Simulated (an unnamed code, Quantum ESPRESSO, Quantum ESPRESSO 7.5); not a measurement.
**tetragonal PbO, 1 layer in an electric field**

Wanted: polarisability and gap of tetragonal PbO, 1 layer against a perpendicular field.

Calculated with Quantum ESPRESSO 7.5; plane-wave DFT, PBE, GBRV ultrasoft pseudopotentials (geometry and cross-check by the unnamed code with PAW datasets; geometry under PBE).

**1. Set-up**

The cell holds 4 atoms: 2 Pb and 2 O. Its edges and angles: a = 4.050 Å, b = 4.050 Å, c = 18.414 Å, α = 90.0°, β = 90.0°, γ = 90.0°. It derives from PbO. Vacuum lies along c.

**2. Geometry from the unnamed code**

The geometry comes first, from a plane-wave PAW code, so that the later runs on this slab share one structure.

Input file input.yaml:

```yaml
crystal:
  lattice:
    - [4.05, 0.0, 0.0]
    - [0.0, 4.05, 0.0]
    - [0.0, 0.0, 18.4142135624]
  atoms:
    - { symbol: Pb, position: [0.5, 0.0, 0.4615999468] }
    - { symbol: O, position: [0.0, 0.0, 0.5] }
    - { symbol: O, position: [0.5, 0.5, 0.5] }
    - { symbol: Pb, position: [0.0, 0.5, 0.5384000532] }
kpoints:
  mp_grid: { grid: [8, 8, 1] }
hamiltonian:
  xc: pbe
scf:
  occupations: { method: fermi_dirac, width: 0.05 }
  convergence: { dr2_threshold: 1.0e-08 }
efield:
  axis: 3
  dipole_correction: true
  ramp_position: 0.97
  ramp_width: 0.04
relax:
  f_tol: 0.01
  cell: { fix: [c, alpha, beta] }
output:
  write_potential: true
  write_density: true
  volumetric_format: npy
```

Command:

```sh
> dft run input.yaml --threads 4 --pin off --max-ram 8192MiB --backend cpu --events-out ev --progress --plain --runs-dir out
```

Numbers of over 12 decimals in the logs are rounded to 6 here.

Log:

```text
Warning: relax.cell: scf.convergence.dr2_threshold = 1e-8 eV is looser than the 4e-10 eV advised for a relaxation that steers and ends on the stress (1e-10 eV for each atom of the cell: 4). What an SCF threshold leaves in a stress goes as its square root, and in the free energy as the threshold itself, and one threshold admits the most on a small cell: [figures from the program's tests cut] Set scf.convergence.dr2_threshold to 4e-10 eV or tighter. The threshold is an SCF's pass mark: one that does not reach it within its budget of iterations ends unconverged, or closes short of it on a stop that the run arms, and scf.convergence.dr2_threshold's page says what that costs each kind of run
Engine: dft, aarch64-unknown-linux-gnu
Pseudopotentials: kind: paw
Pseudopotential: Pb, paw, valence charge 14, recommended cutoff 420 eV (normal), Pb.paw
Pseudopotential: O, paw, valence charge 6, recommended cutoff 420 eV (normal), O.paw
Functional definition: PBE
  parameter kappa = 0.804
  parameter beta = 0.066725
  exchange = pbe_x(kappa = kappa, mu = beta*pi^2/3)
  correlation = pbe_c(beta = beta)
Crystal: 4 atoms, lattice volume = 302.039 Å³
Basis set: ecut = 420 eV, 5933 PW (Γ), exchange–correlation on 60×60×250 points (8 copies of the dense FFT grid, shifted against one another)
Bands: 24, of which v1, the nominal top of the filled ones, is band 20 counted from 1 (19 counted from 0)
Symmetry: 8 space group operations
k-points: 15 of 64
Non-local potential: Pb, projectors of the file, l = 0: 2, l = 1: 2, l = 2: 2, l = 3: 2
Non-local potential: O, projectors of the file, l = 0: 2, l = 1: 2, l = 2: 1
PAW form: soft (Blöchl's): semilocal exchange-correlation on the pseudo side does not see the compensation charge
PAW one-centre angular grid: Pb, 590 points (default); XC on 64 Gauss nodes
PAW one-centre angular grid: O, 110 points (default); XC on 64 Gauss nodes
Initial density: superposition of atomic densities (neutral atoms: chi_scale 0, normalization atom), corrected by the library's trained network
Initial wavefunctions: pseudopotential atomic-orbital guess
Functional: x = pbe(κ = 0.804, μ = 0.219515), c = pbe(β = 0.066725)
SCF iter   1: F=—  HF=-24943.619446 eV  |F-HF|=—  |Δ(HF+E_count)|=         —  Δρ=3.09e-3  dr2=1.34e-2  ethr=1.77e-3  p=0.000 e·Å  D=1.97e-4 V/Å  ΔV_dip=-0.00 eV  dr2_dipole=1.14e-7  V_vac-E_F(+/−)=3.71/3.72 eV  ⟨swp⟩=9.6  Hψ=2326  notcnv=0
efield: sawtooth ramp at fractional position 0.9700 (set: `efield.ramp_position`, or a place that a band, a saddle search or an elastic batch's reference lends), width 0.0400; the density the first Hamiltonian is built on has a dipole p = 0.000 e·Å; the dipole correction subtracts the counter field D = 1.97e-4 V/Å, which shifts the + side's vacuum level by -0.00 eV against the − side's; the planar-averaged density in the ramp window peaks in size at 2.3e-5 e/Å³
preconditioner: auto → Resta (q_TF=auto, 1.948 Å⁻¹)  ε∞=1.8  [insulator: Δε(μ)=1.541 eV  Ē_g=15.572 eV  σ=0.050 eV  W_gap=1.00  n_scr=38 (ndim 8)  ℏωp=13.5 eV  f_vac=0.724  D(μ)=0.00/eV (n_scr^D=0)  ε∞_Penn≈1.8  vacuum switching on, ρ_ref=1.8e-2 e/Å³]
SCF iter   2: F=—  HF=-24943.625681 eV  |F-HF|=—  |Δ(HF+E_count)|=   6.23e-3  Δρ=1.56e-3  dr2=3.99e-3  ethr=3.35e-5  p=0.000 e·Å  D=4.19e-5 V/Å  ΔV_dip=-0.00 eV  dr2_dipole=2.26e-9  V_vac-E_F(+/−)=3.63/3.64 eV  ⟨swp⟩=2.5  Hψ=861  notcnv=0
SCF iter   3: F=—  HF=-24943.629091 eV  |F-HF|=—  |Δ(HF+E_count)|=   3.41e-3  Δρ=1.33e-3  dr2=5.17e-3  ethr=9.96e-6  p=0.000 e·Å  D=6.63e-5 V/Å  ΔV_dip=-0.00 eV  dr2_dipole=7.01e-8  V_vac-E_F(+/−)=3.53/3.53 eV  ⟨swp⟩=2.7  Hψ=770  notcnv=0
SCF iter   4: F=—  HF=-24943.628111 eV  |F-HF|=—  |Δ(HF+E_count)|=   9.80e-4  Δρ=9.53e-5  dr2=3.51e-5  ethr=9.96e-6  p=0.000 e·Å  D=1.55e-6 V/Å  ΔV_dip=-0.00 eV  dr2_dipole=2.96e-10  V_vac-E_F(+/−)=3.55/3.55 eV  ⟨swp⟩=2.5  Hψ=591  notcnv=0
SCF iter   5: F=—  HF=-24943.628151 eV  |F-HF|=—  |Δ(HF+E_count)|=   4.05e-5  Δρ=4.67e-5  dr2=4.19e-6  ethr=8.77e-8  p=-0.000 e·Å  D=-7.31e-6 V/Å  ΔV_dip=0.00 eV  dr2_dipole=3.62e-10  V_vac-E_F(+/−)=3.55/3.55 eV  ⟨swp⟩=2.8  Hψ=708  notcnv=0
SCF iter   6: F=—  HF=-24943.628194 eV  |F-HF|=—  |Δ(HF+E_count)|=   4.20e-5  Δρ=1.47e-5  dr2=7.26e-7  ethr=1.05e-8  p=0.000 e·Å  D=4.94e-6 V/Å  ΔV_dip=-0.00 eV  dr2_dipole=9.45e-10  V_vac-E_F(+/−)=3.55/3.55 eV  ⟨swp⟩=2.1  Hψ=646  notcnv=0
SCF iter   7: F=—  HF=-24943.628194 eV  |F-HF|=—  |Δ(HF+E_count)|=   2.17e-7  Δρ=2.62e-6  dr2=1.48e-8  ethr=1.81e-9  p=-0.000 e·Å  D=-6.39e-6 V/Å  ΔV_dip=0.00 eV  dr2_dipole=3.91e-10  V_vac-E_F(+/−)=3.55/3.55 eV  ⟨swp⟩=2.2  Hψ=608  notcnv=0
SCF iter   8: F=-24943.628194 eV  HF=-24943.628194 eV  |F-HF|=5.85e-9  |Δ(HF+E_count)|=   2.84e-8  Δρ=8.91e-7  dr2=6.42e-9  ethr=2.50e-11  p=0.000 e·Å  D=6.30e-6 V/Å  ΔV_dip=-0.00 eV  dr2_dipole=1.21e-9  V_vac-E_F(+/−)=3.55/3.55 eV  ⟨swp⟩=10.9  Hψ=2924  notcnv=0
SCF 1 converged in 8 iterations: F = -24943.628194 eV  dr2 = 6.42e-9
  greatest PAW one-centre occupation: 0.987 electrons in one spin orbital (limit 2), on the Pb atom at site 3 (counted from 0), in its partial waves of l = 2
relax step   1: F+E_penalty+E_count = -24943.62819376 eV  Δ(F+E_penalty+E_count) = +0.000e0 eV  max|allowed force component| = 6.633e0 eV/Å  Δτ_max = 0.0000 Å  P = +9.576 GPa  Ω = 302.039 Å³  fix = [c, alpha, beta]  reactions: c +4.967 GPa  (8 SCF iters, accepted)
Crystal: 4 atoms, lattice volume = 310.485 Å³
Basis set: ecut = 420 eV, 6117 PW (Γ), exchange–correlation on 60×60×250 points (8 copies of the dense FFT grid, shifted against one another)
Initial density: handed on by an earlier stage of this run
Initial wavefunctions: those handed on with the density
iter 1 solved again at ethr=3.01e-4 eV; its pass at ethr=3.10e-3 eV (dr2=1.20e-1 eV) is discarded
SCF iter   1: F=—  HF=-24946.087023 eV  |F-HF|=—  |Δ(HF+E_count)|=         —  Δρ=7.62e-3  dr2=1.21e-1  ethr=3.01e-4  p=0.000 e·Å  D=5.35e-6 V/Å  ΔV_dip=-0.00 eV  dr2_dipole=1.02e-9  V_vac-E_F(+/−)=3.62/3.62 eV  ⟨swp⟩=1.9  Hψ=2509  notcnv=0
efield: sawtooth ramp at fractional position 0.9700 (set: `efield.ramp_position`, or a place that a band, a saddle search or an elastic batch's reference lends), width 0.0400; the density the first Hamiltonian is built on has a dipole p = 0.000 e·Å; the dipole correction subtracts the counter field D = 5.35e-6 V/Å, which shifts the + side's vacuum level by -0.00 eV against the − side's; the planar-averaged density in the ramp window peaks in size at 2.9e-6 e/Å³
[...]
relax step   3: F+E_penalty+E_count = -24946.99290655 eV  Δ(F+E_penalty+E_count) = -9.260e-1 eV  max|allowed force component| = 1.100e0 eV/Å  Δτ_max = 0.1945 Å  P = +0.890 GPa  Ω = 309.434 Å³  energy of the carried Pulay correction = -3.595e-3 eV  fix = [c, alpha, beta]  reactions: c +1.228 GPa  (9 SCF iters, accepted)
[...]
relax step   4: F+E_penalty+E_count = -24947.07558929 eV  Δ(F+E_penalty+E_count) = -8.268e-2 eV  max|allowed force component| = 4.610e-1 eV/Å  Δτ_max = 0.1286 Å  P = -0.467 GPa  Ω = 302.505 Å³  energy of the carried Pulay correction = -2.293e-4 eV  fix = [c, alpha, beta]  reactions: c -0.604 GPa  (9 SCF iters, accepted)
[...]
relax step   5: F+E_penalty+E_count = -24947.08904677 eV  Δ(F+E_penalty+E_count) = -1.346e-2 eV  max|allowed force component| = 9.623e-4 eV/Å  Δτ_max = 0.0358 Å  P = -0.068 GPa  Ω = 303.969 Å³  energy of the carried Pulay correction = -9.465e-4 eV  fix = [c, alpha, beta]  reactions: c -0.008 GPa  (7 SCF iters, accepted)
[...]
relax step   6: F+E_penalty+E_count = -24947.08993795 eV  Δ(F+E_penalty+E_count) = -8.912e-4 eV  max|allowed force component| = 6.700e-3 eV/Å  Δτ_max = 0.0030 Å  P = -0.045 GPa  Ω = 303.043 Å³  energy of the carried Pulay correction = -4.930e-4 eV  fix = [c, alpha, beta]  reactions: c -0.016 GPa  (6 SCF iters, accepted)
[...]
relax step   7: F+E_penalty+E_count = -24947.09064567 eV  Δ(F+E_penalty+E_count) = -7.077e-4 eV  max|allowed force component| = 9.915e-4 eV/Å  Δτ_max = 0.0024 Å  P = -0.003 GPa  Ω = 301.970 Å³  energy of the carried Pulay correction = +3.393e-5 eV  fix = [c, alpha, beta]  reactions: c -0.007 GPa  (6 SCF iters, accepted)
Initial wavefunctions: pseudopotential atomic-orbital guess (no wavefunctions were taken with the density)
iter 1 solved again at ethr=3.27e-7 eV; its pass at ethr=3.10e-3 eV (dr2=1.31e-4 eV) is discarded
SCF iter   1: F=—  HF=-24947.090590 eV  |F-HF|=—  |Δ(HF+E_count)|=         —  Δρ=7.27e-7  dr2=1.38e-9  ethr=3.27e-7  p=-0.000 e·Å  D=-1.73e-6 V/Å  ΔV_dip=0.00 eV  dr2_dipole=4.46e-12  V_vac-E_F(+/−)=3.23/3.23 eV  ⟨swp⟩=4.0  Hψ=3053  notcnv=0
efield: sawtooth ramp at fractional position 0.9700 (set: `efield.ramp_position`, or a place that a band, a saddle search or an elastic batch's reference lends), width 0.0400; the density the first Hamiltonian is built on has a dipole p = -0.000 e·Å; the dipole correction subtracts the counter field D = -1.73e-6 V/Å, which shifts the + side's vacuum level by +0.00 eV against the − side's; the planar-averaged density in the ramp window peaks in size at 2.6e-6 e/Å³
eigensolver tolerance schedule: the retry pair's looser diagonalisation over-reported the residual by 94619.28 of it (diagonalisation noise at an unbounded share of the residual, at the tolerance the schedule requests for it); recorded, not acted on — ethr = c·dr2/N_el stays at c = 1.0e-1
preconditioner: auto → Resta (q_TF=auto, 1.948 Å⁻¹)  ε∞=1.9  [insulator: Δε(μ)=2.500 eV  Ē_g=14.627 eV  σ=0.050 eV  W_gap=1.00  n_scr=38 (ndim 8)  ℏωp=13.5 eV  f_vac=0.682  D(μ)=0.00/eV (n_scr^D=0)  ε∞_Penn≈1.9  vacuum switching on, ρ_ref=1.6e-2 e/Å³]
SCF iter   2: F=—  HF=-24947.090639 eV  |F-HF|=—  |Δ(HF+E_count)|=   4.89e-5  Δρ=7.06e-7  dr2=1.87e-9  ethr=3.46e-12  p=-0.000 e·Å  D=-2.42e-6 V/Å  ΔV_dip=0.00 eV  dr2_dipole=2.01e-12  V_vac-E_F(+/−)=3.23/3.23 eV  ⟨swp⟩=15.2  Hψ=3382  notcnv=0
SCF iter   3: F=-24947.090639 eV  HF=-24947.090639 eV  |F-HF|=4.37e-11  |Δ(HF+E_count)|=  2.55e-10  Δρ=3.07e-7  dr2=1.13e-10  ethr=3.46e-12  p=-0.000 e·Å  D=-2.20e-6 V/Å  ΔV_dip=0.00 eV  dr2_dipole=9.09e-14  V_vac-E_F(+/−)=3.23/3.23 eV  ⟨swp⟩=6.2  Hψ=2164  notcnv=0
SCF 8 converged in 3 iterations: F = -24947.090639 eV  dr2 = 1.13e-10
relax step   8: F+E_penalty+E_count = -24947.09063904 eV  Δ(F+E_penalty+E_count) = +6.634e-6 eV  max|allowed force component| = 9.872e-4 eV/Å  Δτ_max = 0.0000 Å  P = +0.000 GPa  Ω = 301.970 Å³  fix = [c, alpha, beta]  reactions: c -0.001 GPa  stress off target by 1.20e-3 GPa on what of the cell is left free  SCF on the basis re-selected at this cell (its energy is not comparable with the rows above)  (3 SCF iters)
basis re-selected at this cell: Δ(F+E_penalty+E_count) = +6.634e-6 eV, ΔP = +0.003 GPa vs the last step (what re-selecting the basis moved, of the pressure what is left beyond the Pulay correction that the steps carried, after the strain that the cell walked since its last selection, with what the two solves' SCF thresholds leave and, on support functions, any second-order correction that the steps lacked; it is no m [...]
WARN: The output density's exchange-correlation potential varies sharply where the density is thin. Do not read a vacuum level from v_tot or v_xc, or from such a field of the output density. On a cell that repeats whose density bears no net charge and no dipole along the vacuum's axis use v_es (v_loc + v_h of the components); under efield.dipole_correction with no amplitude use v_es + v_field, which holds any externa [...]
SCF converged after 3 iterations
Free energy (F): -24947.090639 eV
Harris-Foulkes:  -24947.090639 eV  (|F-HF|=4.37e-11)
Internal energy: -24947.090639 eV  (E = F + TS)
E sigma→0 (E₀):  -24947.090639 eV
Fermi energy:    0.083271 eV
Dipole field:    D = -0.000002 V/Å  (p = -0.000003 e·Å, saw-weighted, corrected)
Work function:   Φ+ = 3.2320 eV   Φ− = 3.2318 eV
Levels:          The Fermi level and band energies are counted from a zero that moves with the ramp; work functions are not
--- Per-component energies (eV) ---
  E_band       = -469.178626
  E_kinetic    = 925.112278
  E_local      = -20025.570248  (includes V_loc(G=0)·N_el)
  E_nonlocal   = 797.824710
  E_hartree    = 9513.241612
  E_xc         = -587.751661
  E_vxc        = -451.285241  (∫ρ·V_xc dr)
  E_paw        = -21128.009581  (= ΣΔE_a)
  E_vpaw       = -741.748348  (= ΣTr[D̂ρ^β])
  E_aug_tail   = 0.004882  (compensation charges beyond the density's cutoff)
  E_efield     = 0.000000  (sawtooth field / dipole correction)
  E_vefield    = 0.000014  (∫n·V_field dr)
  E_ewald      = 5558.057369
  E_smearing   = -0.000000  (= −TS)
  E_closure    = 0.000000  (closes the sum)
  Σ components = -24947.090639   (vs F -24947.090639, Δ=0.00e0)
--- Forces (eV/Å), atoms counted from 1 ---
  atom   1  Pb     0.00000000     0.00000000     0.00098732
  atom   2  O      0.00000000     0.00000000    -0.00000322
  atom   3  O      0.00000000     0.00000000    -0.00000322
  atom   4  Pb     0.00000000     0.00000000    -0.00098037
  max |Σ_I F_I| component: 5.15e-7 eV/Å
--- Stress (GPa, compression-positive) ---
        0.001203       0.000000       0.000000
        0.000000       0.001203       0.000000
        0.000000       0.000000      -0.001492
  P = ⅓ Tr σ = 0.0003 GPa (0.003 kbar)
--- Band table (eV; the first three rows and the last of 15) ---
  k-point 0: bands = [... 16 lower, -2.2866, -2.2517, -2.2517, -1.2025, 1.2971, 1.3082, 3.2533, 3.5369]
  k-point 1: bands = [... 16 lower, -2.5534, -2.3521, -2.1895, -1.2148, 1.5732, 1.6203, 3.3752, 3.7004]
  k-point 2: bands = [... 16 lower, -2.8331, -2.6328, -2.3091, -1.2868, 2.1875, 2.3025, 2.7872, 3.8999]
  k-point 14: bands = [... 16 lower, -2.4823, -2.4823, -1.6383, -1.6383, 1.9686, 1.9686, 3.9824, 3.9824]
--- Relaxed structure (7 steps of the walk, 7 accepted, 1 SCFs on fresh bases) ---
  F+E_penalty+E_count = -24947.09063904 eV   max|allowed force component| = 9.872e-4 eV/Å   (the final SCF, on the basis selected at the relaxed cell)
  cell:  # Å, volume = 301.9702 Å³
    - [4.049538, 0, 0]
    - [0, 4.049538, 0.0]
    - [0, 0.0, 18.4142135624]
  atoms:
    - { symbol: Pb, position: [0.5, 0, 0.435116] }
    - { symbol: O, position: [0, 0, 0.500000] }
    - { symbol: O, position: [0.5, 0.5, 0.500000] }
    - { symbol: Pb, position: [0, 0.5, 0.564884] }
```

The job ended after 22 s (4 threads of Arm Neoverse V1, shared host; peak memory 0.57 GiB; 83 s of CPU time).

Relaxation path:

```
step  energy less that of the first step (eV)  largest force component (eV/Å)  pressure (GPa)  volume (Å³)
   1                                   0.0000                          6.6331            9.58       302.04
   2                                  -2.4387                          3.6840            4.12       310.48
   3                                  -3.3647                          1.0998            0.89       309.43
   4                                  -3.4474                          0.4610           -0.47       302.51
   5                                  -3.4609                          0.0010           -0.07       303.97
   6                                  -3.4617                          0.0067           -0.04       303.04
   7                                  -3.4625                          0.0010            0.00       301.97
  8*                                  -3.4624                          0.0010            0.00       301.97
```

Relaxation steps marked * repeat the geometry before them on a plane-wave basis chosen anew for their cell, so energy and pressure can jump there.

Forces are held to the 8 operations that the run works with; a distortion that breaks them can't arise in this run.

```
cell as run  before  after  change
      a (Å)   4.050  4.050  -0.0 %
      b (Å)   4.050  4.050  -0.0 %
```

The atoms that moved most (Å, along periodic axes as changes of fractional coordinates times the final cell, across vacuum about the mean position):

```
atom     dx     dy      dz  length
 Pb1  0.000  0.000  -0.488   0.488
 Pb4  0.000  0.000   0.488   0.488
```

Final coordinates:

```cif
data_structure
_symmetry_space_group_name_H-M 'P 1'
_symmetry_Int_Tables_number 1
_cell_length_a 4.0495
_cell_length_b 4.0495
_cell_length_c 18.4142
_cell_angle_alpha 90.000
_cell_angle_beta 90.000
_cell_angle_gamma 90.000
_cell_volume 301.97
loop_
_atom_site_label
_atom_site_type_symbol
_atom_site_fract_x
_atom_site_fract_y
_atom_site_fract_z
_atom_site_occupancy
Pb1 Pb 0.50000 0.00000 0.43512 1
O2 O 0.00000 0.00000 0.50000 1
O3 O 0.50000 0.50000 0.50000 1
Pb4 Pb 0.00000 0.50000 0.56488 1
```

Read from the output:

| Property | Result |
| --- | --- |
| free energy | -24947.0906 eV |
| Fermi energy | 0.08327 eV |
| gap by band count | 2.500 eV |
| symmetry operations | 8 |
| dipole along the normal | -3.11e-6 e·Å |
| vacuum level at the upper face over a Fermi level inside the gap | 3.232 eV |
| vacuum level at the lower face over a Fermi level inside the gap | 3.232 eV |

[end of part 1 of 6]

[Logs are printed without paths, hosts, clocks, repeated set-up lines and the standing remarks that a program may print on its own settings, such as how far it seeks lower states.]

[Hosts, paths, dates, database ids (printed as entryN), source tags and the programs' standing remarks are cut or masked in the printed files.]

[Maps of the electrostatic potential energy from the unnamed code leave out the sawtooth potential of an applied field or a dipole correction, so their vacuum need not be flat; planar profiles and work functions include it.]
